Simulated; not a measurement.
# Is the response still linear at 0.3 V/Å? H-SiSi-Cl chair monolayer

The dipole of a slab grows in proportion to a weak field along its normal. Does the weak-field slope carry to a strong field?

How it was computed: unnamed code, plane waves with PAW datasets (the program's set soft_2), PBEsol-D3(BJ); atoms held at their relaxed places, 18 Å of vacuum, dipole correction, cell area 12.86 Å², 18×18 k-points, smearing 0.05 eV. Without field the slab has a gap of 1.78 eV.

```tsv
run	field (V/Å)	dipole (e·Å)
run 1	−0.05	0.06001
run 2	0.00	0.07665
run 3	0.05	0.09329
run 4	0.10	0.10992
run 5	0.30	?
```

Q: Estimate the withheld value from the rows shown.

A least-squares line through the 4 rows shown has slope 0.332740 and intercept 0.076649; no row lies more than 0.00001 e·Å off it. A perfect conductor with that slope would be 180.95 × 0.33274 / 12.86 = 4.68 Å thick. At 0.30 it gives 0.332740 × 0.30 + 0.076649 = 0.17647 e·Å, beyond the rows fitted. Rounding and scatter of the rows alone allow about ±0.00002 e·Å there.

The run itself gives 0.17632 e·Å: a miss of −0.00015 e·Å. That is under 1 % of the induced dipole, so the response is still linear.

**Limits.** Ions are held, so this is the electronic response. Of the series that stay linear within 1 %, this collection keeps about one in seven, and it keeps all that bend.

Wall times in the study that this comes from, which may hold more runs than are used here (Si2HCl, 4 atoms):

| run | level | k-mesh | cutoff | hardware | runs | wall time |
| --- | --- | --- | --- | --- | --- | --- |
| cell relaxation | PBEsol-D3(BJ) | 12×12×1 | 420 eV | 2 threads of AMD EPYC 9R45 (Zen 5), shared host | 1 | 26 s |
| SCF, bands and DOS | PBEsol-D3(BJ) | 18×18×1 | 420 eV | 2 threads of AMD EPYC 9R45 (Zen 5), shared host | 2 | 37 s each |
| SCF and bands | PBEsol-D3(BJ) | 18×18×1 | 420 eV | 2 threads of AMD EPYC 9R45 (Zen 5), shared host | 3 | 8.2 to 10 s each |
| SCF and bands | PBEsol-D3(BJ) | 18×18×1 | 420 eV | 2 threads of AMD EPYC 9R45 (Zen 5), overloaded host | 1 | 18 s |
| relaxation of atoms | PBEsol-D3(BJ) | 12×12×1 | 420 eV | 2 threads of AMD EPYC 9R45 (Zen 5), shared host | 2 | 8.8 to 11 s each |
| SCF | LDA | 6×6×1 | 420 eV | 2 threads of AMD EPYC 9R45 (Zen 5), shared host | 2 | 2.7 to 4.1 s each |
| SCF | PBE | 6×6×1 | 420 eV | 2 threads of AMD EPYC 9R45 (Zen 5), shared host | 2 | 5 to 5.9 s each |
| SCF | r2SCAN | 6×6×1 | 500 eV | 2 threads of AMD EPYC 9R45 (Zen 5), shared host | 2 | 5.8 to 6.3 s each |
| SCF | HSE06 | 6×6×1 | 420 eV | 2 threads of AMD EPYC 9R45 (Zen 5), shared host | 2 | 23 to 25 s each |

[Logs are printed without paths, hosts, clocks, repeated set-up lines and the standing remarks that a program may print on its own settings, such as how far it seeks lower states.]
